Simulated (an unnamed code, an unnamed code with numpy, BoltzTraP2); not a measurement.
# Band extrema and thermoelectric coefficients of LuAsN2 (invented, started as alpha-NaFeO2), part 3 of 3

Aim: where do the bands of LuAsN2 (invented, started as alpha-NaFeO2) have their extrema, how heavy are electrons and holes, and what Seebeck coefficient follows?

unnamed code; DFT PBE, scalar-relativistic, plane waves, PAW.

So far, gap on the ground-state mesh (eV): step 2 (a first look on a coarse mesh) 0.102; step 3 (relaxing cell and atoms, k-mesh 9×9×9) 0.457; step 4 (relaxing cell and atoms, k-mesh 12×12×12, smearing width 0.02 eV) 0.213; step 5 (relaxing cell and atoms, k-mesh 12×12×12, smearing width 0.01 eV) 0.213; step 7 (k-mesh 12×12×12, smearing width 0.01 eV, other band count) 0.213.

### Step 8. Boltzmann transport at constant relaxation time

The bands are interpolated by star functions and summed on a fine mesh. With rigid bands and one relaxation time τ, the Seebeck coefficient is free of τ and the conductivities scale with it.

This step: DFT PBE, scalar-relativistic, plane waves, PAW (unnamed code with numpy post-processing).

Numbers from this step:

```yaml
hole_density_of_states_mass_at_300_k: 0.141 m_e, all valleys
electron_density_of_states_mass_at_300_k: 0.13 m_e, all valleys; rough where light
gap_used: 0.2125 eV
```

Rigid bands, constant relaxation time; rows that the mesh does not resolve are left out; y agrees with x. Transport, by row, the first 40 of 46 rows:

```csv
T (K),"doping (cm^-3, + holes)",mu - E_VBM (eV),S x (uV/K),S z (uV/K),sigma/tau x (1/(Ω m s)),sigma/tau z (1/(Ω m s)),kappa_e/tau x (W/(m K s)),kappa_e/tau z (W/(m K s)),S² sigma/tau x (W/(m K² s)),S² sigma/tau z (W/(m K² s)),"R_H, B along z (cm³/C)",Lorenz number (1e-8 V²/K²),conductivity mass (m_e),minority/majority carriers,mean S with tau ~ 1/DOS (uV/K)
300,-1.00e21,0.9345,-33.8,-43.5,6.97e19,2.93e19,5.29e14,2.27e14,7.94e10,5.54e10,-0.00272,2.54,0.501,2.70e-19,10
300,-3.00e20,0.7069,-34,-29.6,2.64e19,1.04e19,1.95e14,7.83e13,3.06e10,9.12e9,-0.0151,2.46,0.401,5.90e-15,-0.5
300,-1.00e20,0.5365,-47.9,-34.6,1.05e19,5.08e18,7.68e13,3.73e13,2.41e10,6.08e9,-0.0541,2.44,0.324,1.30e-11,-7.8
300,-3.00e19,0.4043,-66.6,-45.3,3.81e18,2.53e18,2.82e13,1.80e13,1.69e10,5.18e9,-0.198,2.44,0.25,7.20e-9,-6.5
300,-1.00e19,0.3189,-96.7,-76.7,1.54e18,1.29e18,1.07e13,8.10e12,1.44e10,7.61e9,-0.625,2.25,0.193,5.80e-7,-31
300,-1.00e18,0.215,-238.2,-224.1,1.86e17,1.84e17,1.13e12,9.75e11,1.05e10,9.22e9,-6.32,1.94,0.152,3.30e-4,-170
300,-1.00e17,0.1504,-390.9,-366,2.04e16,2.08e16,3.53e11,4.13e11,3.12e9,2.79e9,-55.8,6.05,-,0.038,-328
300,1.00e17,0.0653,384.7,389.3,1.71e16,2.33e16,3.81e11,3.98e11,2.53e9,3.53e9,52.7,6.73,-,0.038,320.5
300,1.00e18,0.0015,247,237.6,1.53e17,2.08e17,9.36e11,1.14e12,9.33e9,1.18e10,6.33,1.95,0.164,3.40e-4,179.6
300,1.00e19,-0.0976,103.2,88.9,1.26e18,1.56e18,8.80e12,9.93e12,1.34e10,1.24e10,0.619,2.25,0.207,7.30e-7,37.1
300,3.00e19,-0.1781,72.3,54.6,3.15e18,3.32e18,2.36e13,2.35e13,1.65e10,9.88e9,0.193,2.45,0.264,1.10e-8,9.1
300,1.00e20,-0.3044,52.2,39.2,9.07e18,7.23e18,6.63e13,5.30e13,2.47e10,1.11e10,0.0531,2.44,0.333,2.40e-11,10.3
300,3.00e20,-0.4691,37.2,32.4,2.38e19,1.57e19,1.76e14,1.17e14,3.29e10,1.65e10,0.014,2.47,0.401,1.40e-14,1.4
300,1.00e21,-0.6855,36.2,42.1,6.40e19,4.11e19,4.95e14,3.30e14,8.39e10,7.28e10,0.00143,2.6,0.5,9.70e-19,-23.7
600,-1.00e21,0.9169,-65.7,-80.4,6.92e19,2.97e19,1.10e15,4.90e14,2.99e11,1.92e11,-0.00278,2.67,0.503,9.80e-11,12.5
600,-3.00e20,0.6914,-70.1,-65,2.59e19,1.04e19,4.00e14,1.75e14,1.27e11,4.39e10,-0.0149,2.61,0.407,2.50e-8,-2.9
600,-1.00e20,0.5188,-94.1,-71.4,1.02e19,4.92e18,1.53e14,7.48e13,9.07e10,2.51e10,-0.0537,2.5,0.333,2.20e-6,-14.2
600,-3.00e19,0.379,-132.8,-98.7,3.63e18,2.28e18,5.45e13,3.11e13,6.40e10,2.22e10,-0.198,2.45,0.266,1.10e-4,-34.1
600,-1.00e19,0.2844,-185,-149.4,1.38e18,1.03e18,2.10e13,1.34e13,4.72e10,2.31e10,-0.62,2.44,0.223,0.002,-84.5
600,-3.00e18,0.2055,-246.1,-205.7,4.70e17,3.87e17,1.12e13,9.07e12,2.84e10,1.64e10,-1.92,3.96,0.197,0.03,-150.3
600,-1.00e18,0.153,-221,-157.6,2.21e17,1.97e17,1.40e13,1.29e13,1.08e10,4.89e9,-3.25,10.7,-,0.2,-149.2
600,-1.00e17,0.1147,-63,13.3,1.60e17,1.58e17,1.78e13,1.55e13,6.34e8,28100000,-1.65,17.8,-,0.84,-49.6
600,1.00e17,0.1053,-7,64.2,1.57e17,1.60e17,1.80e13,1.54e13,7690000,6.62e8,-0.713,18.1,-,0.84,-12.6
600,1.00e18,0.0671,186.3,210.5,1.94e17,2.19e17,1.54e13,1.23e13,6.72e9,9.69e9,2.19,11.8,-,0.2,117
600,3.00e18,0.0155,248.9,232.6,3.88e17,4.53e17,1.14e13,9.55e12,2.40e10,2.45e10,1.78,4.39,0.213,0.03,151.6
600,1.00e19,-0.0612,196.5,168.9,1.13e18,1.26e18,1.83e13,1.67e13,4.38e10,3.61e10,0.603,2.52,0.24,0.0021,93.9
600,3.00e19,-0.1519,143.6,114.3,3.03e18,2.98e18,4.66e13,4.11e13,6.25e10,3.89e10,0.191,2.48,0.281,1.20e-4,41.6
600,1.00e20,-0.2862,102.1,80.7,8.87e18,6.98e18,1.34e14,1.06e14,9.25e10,4.54e10,0.0516,2.52,0.342,2.80e-6,18.8
600,3.00e20,-0.4522,76.4,69.1,2.33e19,1.55e19,3.64e14,2.56e14,1.36e11,7.40e10,0.0134,2.64,0.409,3.70e-8,3.9
600,1.00e21,-0.6606,71.8,81.6,6.21e19,4.10e19,1.01e15,7.15e14,3.20e11,2.73e11,0.00159,2.76,0.512,2.00e-10,-24.8
900,-1.00e21,0.8902,-96.1,-111.3,6.79e19,2.98e19,1.64e15,7.37e14,6.27e11,3.69e11,-0.00284,2.7,0.51,1.20e-7,9.3
900,-3.00e20,0.6633,-110.2,-107.9,2.51e19,1.04e19,6.25e14,2.97e14,3.05e11,1.21e11,-0.0145,2.84,0.419,7.70e-6,-7.4
900,-1.00e20,0.4875,-141.6,-116.1,9.79e18,4.67e18,2.38e14,1.22e14,1.96e11,6.29e10,-0.0526,2.74,0.349,2.20e-4,-27.8
900,-3.00e19,0.3372,-191.8,-150.2,3.40e18,1.99e18,9.07e13,5.24e13,1.25e11,4.48e10,-0.191,2.96,0.29,0.0051,-66.9
900,-1.00e19,0.2318,-224.7,-168,1.35e18,9.06e17,6.36e13,4.41e13,6.81e10,2.56e10,-0.503,5.28,-,0.056,-106.1
900,-3.00e18,0.1568,-157.2,-78.1,7.31e17,5.58e17,8.13e13,5.85e13,1.81e10,3.40e9,-0.642,12.2,-,0.34,-84.6
900,-1.00e18,0.1277,-78.7,0.3,6.37e17,5.20e17,8.96e13,6.23e13,3.95e9,35600,-0.433,15,-,0.69,-47.5
900,-1.00e17,0.1139,-32.8,40.8,6.18e17,5.22e17,9.17e13,6.25e13,6.65e8,8.69e8,-0.269,15.5,-,0.96,-25
900,1.00e17,0.1109,-22.1,49.8,6.16e17,5.24e17,9.19e13,6.24e13,3.02e8,1.30e9,-0.228,15.6,-,0.96,-19.7
900,1.00e18,0.0971,26,88.3,6.16e17,5.40e17,9.20e13,6.12e13,4.17e8,4.21e9,-0.0427,15.4,-,0.69,4.3
```

Mean of the diagonal. Table of Seebeck coefficient by p-type doping:

```csv
p-type doping (cm^-3),300 K (μV/K),600 K (μV/K),900 K (μV/K)
1.0e17,386,16.7,1.8
1.0e18,244,194,46.8
3.0e18,-,244,130
1.0e19,98.4,187,219
3.0e19,66.4,134,194
1.0e20,47.8,95,146
3.0e20,35.6,74,119
1.0e21,38.2,75,109
```

The density of states by energy, zero at the valence-band maximum; read off at these points:

```csv
energy (eV),density of states (states/eV/cell)
-1.5,2.91
-1.4,2.85
-1.3,2.32
-1.2,2.02
-1.1,1.65
-1.0,1.56
-0.9,1.25
-0.8,0.71
-0.7,0.356
-0.6,0.165
-0.5,0.099
-0.4,0.065
-0.3,0.0350
-0.2,0.022
-0.1,0.009
0.0,0.001
0.1,0
0.2,0
0.3,0.00600
0.4,0.014
0.5,0.033
0.6,0.0570
0.7,0.0840
0.8,0.123
0.9,0.234
1.0,0.391
1.1,0.592
1.2,0.808
1.3,0.893
1.4,1.13
1.5,1.23
1.6,1.56
1.7,2.04
```

The hot, lightly doped rows show conduction by both carriers. Its onset is set by the gap, which a semilocal level does not get right.

Settings: bands on 18×18×18 points, 3242 star functions (5 a point), sums on 120×120×120; no shift of the gap.

The thermal density-of-states mass of electrons, 0.13 mₑ, agrees with 0.12 mₑ from the curvature and the valley count.

### Step 9. BoltzTraP2

A public code on the same bands checks the own sums.

This step: DFT PBE, scalar-relativistic, plane waves, PAW; rigid bands, constant relaxation time (BoltzTraP2 26.3.1).

On the command line:

```
> btp2 -vv -n 2 interpolate -m 5 -e -0.1 -E 0.1 boltztrap.boltztrap
> btp2 -vv -n 2 integrate interpolation.bt2 200:900:200
```

Numbers of over 12 decimals in the logs are rounded to 6 here.

Log:

```text
[... loader messages cut ...]
INFO    │ successfully loaded a VASP calculation
INFO    │ Fermi energy: 0.561299
INFO    │ Number of independent second-order linear response tensors: 2
INFO    │ Nvalence (before BANDANA) = 50.0
INFO    │ BANDANA output
INFO    │ 22 0.428374 0.501964 True
INFO    │ 23 0.445751 0.502578 True
INFO    │ 24 0.451751 0.557394 True
INFO    │ 25 0.565205 0.662259 True
INFO    │ 26 0.619039 0.680983 True
INFO    │ 27 0.624589 0.694999 True
INFO    │ 28 0.656694 0.725752 True
INFO    │ Nvalence (after BANDANA chops off low and high lying bands) = 6.0
INFO    │ there are 580 irreducible k points in the input
INFO    │ 2900 irreducible k points have been requested
INFO    │ 12 unique rotations
INFO    │ 34800 total k points in the sphere
INFO    │ 3054 irreducible k points have been generated
INFO    │ the interpolation took 0.999 s
INFO    │ about to save the results to <dir>
INFO    │ saving the results took 0.105 s
INFO    │ successfully loaded a BT2 calculation
INFO    │ Fermi energy: 0.561299
INFO    │ sucessfully loaded interpolation.bt2
INFO    │ rebuilding the bands took 0.755 s
INFO    │ computing the DOS took 0.448 s
INFO    │ smoothing the DOS took 0.000698 s
INFO    │ Temperatures: [200. 400. 600. 800.]
INFO    │ Fermi level from DFT: 0.561299
INFO    │ Refined Fermi level: 0.561258
INFO    │ Intrinsic chemical potential for each T: [0.56125774 0.5613698  0.5614336  0.56149642]
INFO    │ Chemical potentials: [0.44970446 0.45002092 0.45033739 0.45065385 0.45097031 0.45128678
INFO    │  ...
INFO    │ computing the FD moments took 0.299 s
INFO    │ trace output file: interpolation.trace
INFO    │ conductivity/seebeck output file: interpolation.condtens
INFO    │ Hall coefficient output file: interpolation.halltens
INFO    │ JSON output file: interpolation.btj
```

It took 5.8 s on 2 threads of Arm Neoverse V2, shared host; peak memory 0.69 GiB.

Resolved: 1.6 or more steps of the interpolation mesh to the thermal or Fermi wavevector, and some 400 points in the thermal shell; interpolated between the rows of .condtens and .halltens to the stated doping; y agrees with x. Transport, by row, the first 40 of 48 rows:

```csv
T (K),"doping (cm^-3, + holes)",mu - E_VBM (eV),S x (uV/K),S z (uV/K),sigma/tau x (1/(Ω m s)),sigma/tau z (1/(Ω m s)),kappa_e/tau x (W/(m K s)),kappa_e/tau z (W/(m K s)),"R_H xyz, B along z (cm³/C)",resolved by the mesh
200,-1.00e21,0.9379,-26.3,-30.1,6.79e19,2.91e19,3.56e14,1.47e14,-0.00249,yes
200,-3.00e20,0.7106,-37.1,-20.1,2.74e19,1.02e19,1.25e14,5.30e13,-0.0157,no
200,-1.00e20,0.5383,-11.9,-19.6,8.93e18,5.18e18,5.77e13,2.43e13,-0.0524,no
200,-3.00e19,0.4068,-3,-28.1,3.53e18,2.61e18,2.02e13,1.16e13,-0.208,no
200,-1.00e19,0.3267,-112.9,-37.7,1.34e18,1.32e18,7.36e12,6.84e12,-0.728,no
200,-1.00e18,0.2315,-216.6,-176.9,2.12e17,2.10e17,3.45e11,8.82e11,-5.72,no
200,1.00e18,-0.0158,210,184.8,1.77e17,2.40e17,3.98e11,9.22e11,5.75,no
200,1.00e19,-0.1049,91.1,50.1,1.36e18,1.66e18,5.29e12,7.75e12,0.59,no
200,3.00e19,-0.1827,53.6,25.1,2.62e18,3.42e18,1.88e13,1.65e13,0.223,no
200,1.00e20,-0.31,64.1,32.3,8.98e18,7.39e18,4.14e13,3.51e13,0.0556,no
200,3.00e20,-0.4714,16.5,24.9,2.35e19,1.54e19,1.21e14,7.65e13,0.0135,no
200,1.00e21,-0.6906,24.2,26.6,6.44e19,4.02e19,3.25e14,2.17e14,0.00133,yes
400,-1.00e21,0.9296,-44.2,-56.1,6.93e19,2.94e19,7.18e14,3.13e14,-0.00272,yes
400,-3.00e20,0.7031,-48.2,-40.7,2.64e19,1.04e19,2.58e14,1.08e14,-0.015,yes
400,-1.00e20,0.532,-60.9,-46,1.02e19,5.05e18,1.08e14,4.94e13,-0.0538,no
400,-3.00e19,0.3976,-84.2,-63.4,3.75e18,2.44e18,3.88e13,2.26e13,-0.199,no
400,-1.00e19,0.3102,-136,-98.1,1.45e18,1.21e18,1.36e13,1.00e13,-0.638,no
400,-1.00e18,0.1944,-278.3,-250.7,1.74e17,1.69e17,1.78e12,1.69e12,-6.25,no
400,1.00e18,0.023,285.6,268.9,1.45e17,1.91e17,1.68e12,1.89e12,6.06,no
400,1.00e19,-0.088,137.4,117.1,1.22e18,1.46e18,1.12e13,1.21e13,0.614,no
400,3.00e19,-0.171,96.9,72.9,3.07e18,3.22e18,3.18e13,2.97e13,0.196,no
400,1.00e20,-0.3003,72.7,53.7,8.94e18,7.16e18,8.85e13,7.01e13,0.0533,no
400,3.00e20,-0.4648,48,44.6,2.37e19,1.55e19,2.37e14,1.59e14,0.0138,yes
400,1.00e21,-0.6784,47.6,54.3,6.36e19,4.12e19,6.68e14,4.57e14,0.00148,yes
600,-1.00e21,0.9168,-65.6,-80.1,6.90e19,2.97e19,1.10e15,4.90e14,-0.00278,yes
600,-3.00e20,0.6914,-70.1,-65.1,2.60e19,1.04e19,3.99e14,1.75e14,-0.0148,yes
600,-1.00e20,0.5189,-93.8,-71.6,1.02e19,4.92e18,1.55e14,7.46e13,-0.0535,yes
600,-3.00e19,0.3791,-132.2,-99.1,3.65e18,2.26e18,5.47e13,3.12e13,-0.197,no
600,-1.00e19,0.2845,-186.7,-147.1,1.37e18,1.04e18,2.09e13,1.36e13,-0.622,no
600,-1.00e18,0.1529,-220.6,-155.5,2.20e17,2.00e17,1.41e13,1.30e13,-3.25,no
600,1.00e18,0.0672,187.2,208,1.94e17,2.21e17,1.53e13,1.24e13,2.19,no
600,1.00e19,-0.061,195.6,168.3,1.14e18,1.27e18,1.83e13,1.67e13,0.603,no
600,3.00e19,-0.1517,143,113.7,3.02e18,2.98e18,4.69e13,4.12e13,0.193,no
600,1.00e20,-0.2863,103.1,80.9,8.84e18,6.97e18,1.34e14,1.05e14,0.0518,yes
600,3.00e20,-0.4522,76.1,69.8,2.34e19,1.54e19,3.65e14,2.57e14,0.0133,yes
600,1.00e21,-0.6604,71.4,80.8,6.22e19,4.11e19,1.01e15,7.16e14,0.00159,yes
800,-1.00e21,0.8999,-86.3,-101.5,6.83e19,2.98e19,1.47e15,6.60e14,-0.00282,yes
800,-3.00e20,0.674,-96.3,-93.3,2.54e19,1.04e19,5.49e14,2.55e14,-0.0146,yes
800,-1.00e20,0.4996,-125.5,-100.6,9.97e18,4.76e18,2.08e14,1.04e14,-0.0529,yes
800,-3.00e19,0.353,-173.6,-134.3,3.48e18,2.07e18,7.50e13,4.25e13,-0.195,no
```

Where its mesh resolves the carriers it lies within 1 µV/K of the own sums, in the mean over directions.

### Step 10. Transport again, with the gap or the interpolation changed

Another number of star functions tests whether the interpolation has settled.

This step: DFT PBE, scalar-relativistic, plane waves, PAW (unnamed code with numpy post-processing).

Numbers from this step:

| Property | Result |
| --- | --- |
| hole density-of-states mass at 300 K | 0.155 m_e, all valleys |
| electron density-of-states mass at 300 K | 0.14 m_e, all valleys; rough where light |

Mean of the diagonal. Seebeck coefficient against n-type doping:

```csv
n-type doping (cm^-3),300 K (μV/K),600 K (μV/K),900 K (μV/K)
1.0e17,-,-,-8
1.0e18,-,-,-50.4
3.0e18,-,-231,-126
1.0e19,-,-,-201
3.0e19,-,-117,-174
1.0e20,-45.5,-85.9,-132
3.0e20,-31.1,-68.4,-109
1.0e21,-36.9,-70.4,-101
```

Mean of the diagonal. Seebeck coefficient against p-type doping:

```csv
p-type doping (cm^-3),300 K (μV/K),600 K (μV/K),900 K (μV/K)
1.0e17,-,-,1.6
1.0e18,-,-,44.7
3.0e18,-,241,125
1.0e19,-,-,214
3.0e19,-,129,190
1.0e20,48,93.9,144
3.0e20,35.5,73.9,119
1.0e21,38.5,75.2,109
```

The hot, lightly doped rows show conduction by both carriers. Its onset is set by the gap, which a semilocal level does not get right.

Settings: bands on 18×18×18 points, 675 star functions (1 a point), sums on 70×70×70; no shift of the gap.

For p-type 1e18 cm⁻³ at 900 K the Seebeck coefficient goes from 47 to 45 µV/K.

### Step 11. Outcome

```yaml
gap: 0.212 eV, direct
valence_band_maximum: T
conduction_band_minimum: T
electron_masses_m: 0.0869, 0.136, 0.136
hole_masses_m: 0.0804, 0.167, 0.167
seebeck_coefficient_at_300_k_n_type_1e19_cm_minus3_x_y_z: -97, -97, -77 µV/K
seebeck_coefficient_at_300_k_p_type_1e19_cm_minus3_x_y_z: 103, 103, 89 µV/K
```

**Reading.** LuAsN2 (invented, started as alpha-NaFeO2) has a direct gap of 0.21 eV at this level, from T to T, with conductivity masses of 0.12 mₑ (from the curvature) for electrons and 0.12 mₑ for holes. The conduction valley is anisotropic: its heaviest mass is 1.6 times its lightest. It turns non-parabolic quickly (3 per eV), so the mass rises with filling. At 1e20 cm⁻³ and 300 K the power factor over τ is about equal for electrons and holes. At low doping and high temperature, carriers excited across this gap cut the Seebeck coefficient and raise the Lorenz number. BoltzTraP2 and the finer own interpolation differ by 0 µV/K in the median over 6 shared points, 1 at most. Semilocal functionals usually give gaps that are too small, and light masses that are too light along with them. Spin–orbit coupling is left out, which can shift and split bands of the heavier elements. The structure was built on a prototype and is not known to exist; its stability against other structures was not tested. A zone-centre mode is imaginary: this structure is unstable and would distort.

[Launcher and loader lines and one remark on files are left out of these logs.]

[Logs are printed without paths, hosts, clocks, repeated set-up lines and the standing remarks that a program may print on its own settings, such as how far it seeks lower states.]

[Hosts, paths, dates, database ids (printed as entryN), source tags and the programs' standing remarks are cut or masked in the printed files.]
